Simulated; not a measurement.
Computed results, one entry a study.

A hypothetical structure for BaTiCo5. Symmetry: P4/mmm, No. 123, tetragonal system. The conventional cell has a = 4.883 Å, b = 4.883 Å, c = 4.820 Å, α = 90.00°, β = 90.00°, γ = 90.00°. Nearest to Ba lie 8 Co at 2.75 Å. Nearest to Co lie 2 Ti at 2.41 Å. Co has 4 Co at 2.28 to 2.75 Å and 2 Ti at 2.69 Å and 2 Ba at 2.75 Å nearest. Nearest to Ti lie 10 Co at 2.41 to 2.69 Å. Farther neighbours are not listed. The calculation used DFT, PBE, plane-wave PAW, files of the set soft_1, scalar-relativistic, ferromagnetic start, cell and ions relaxed at zero pressure; PAW set soft_1, with cutoff 420 eV, 7×7×4 k-mesh, Fermi-Dirac occupations, smearing width 0.05 eV, collinear spin, PAW set soft 1, starting moments 0 2 2 2 2 2 1 μB. The space group, relaxed is P4/mmm. The conventional cell is a = 4.883, b = 4.883, c = 4.820 Å; α = 90.0°, β = 90.0°, γ = 90.0° and the volume per atom is 16.42 Å³ (guess 16.27). The total moment is 6.78 μB in the cell of 7 atoms. It took 1 run, 4.9 min in all on 4 threads of Arm Neoverse V1, shared host (the runs of this entry). BaTiCo5 relaxes to P4/mmm with a = 4.883, b = 4.883 and c = 4.820 Å. The guessed volume was near the relaxed one. The run is spin-polarised, with a total moment of 6.78 μB a cell (absolute 8.77). The program's warnings: seeded moment not kept. Spin-orbit coupling is left out, which can matter for elements this heavy.

```
Ba Co Ti
1.0
     4.88327    0.00000    0.00000
     0.00000    4.88327    0.00000
     0.00000    0.00000    4.82030
Ba Co Ti
1 5 1
Direct
  0.50000 0.50000 0.00000
  0.00000 0.00000 0.00000
  0.50000 0.00000 0.73645
  0.50000 0.00000 0.26355
  0.00000 0.50000 0.73645
  0.00000 0.50000 0.26355
  0.00000 0.00000 0.50000
```

[Logs are printed without paths, hosts, clocks, repeated set-up lines and the standing remarks that a program may print on its own settings, such as how far it seeks lower states.]

[Hosts, paths, dates, database ids (printed as entryN), source tags and the programs' standing remarks are cut or masked in the printed files.]
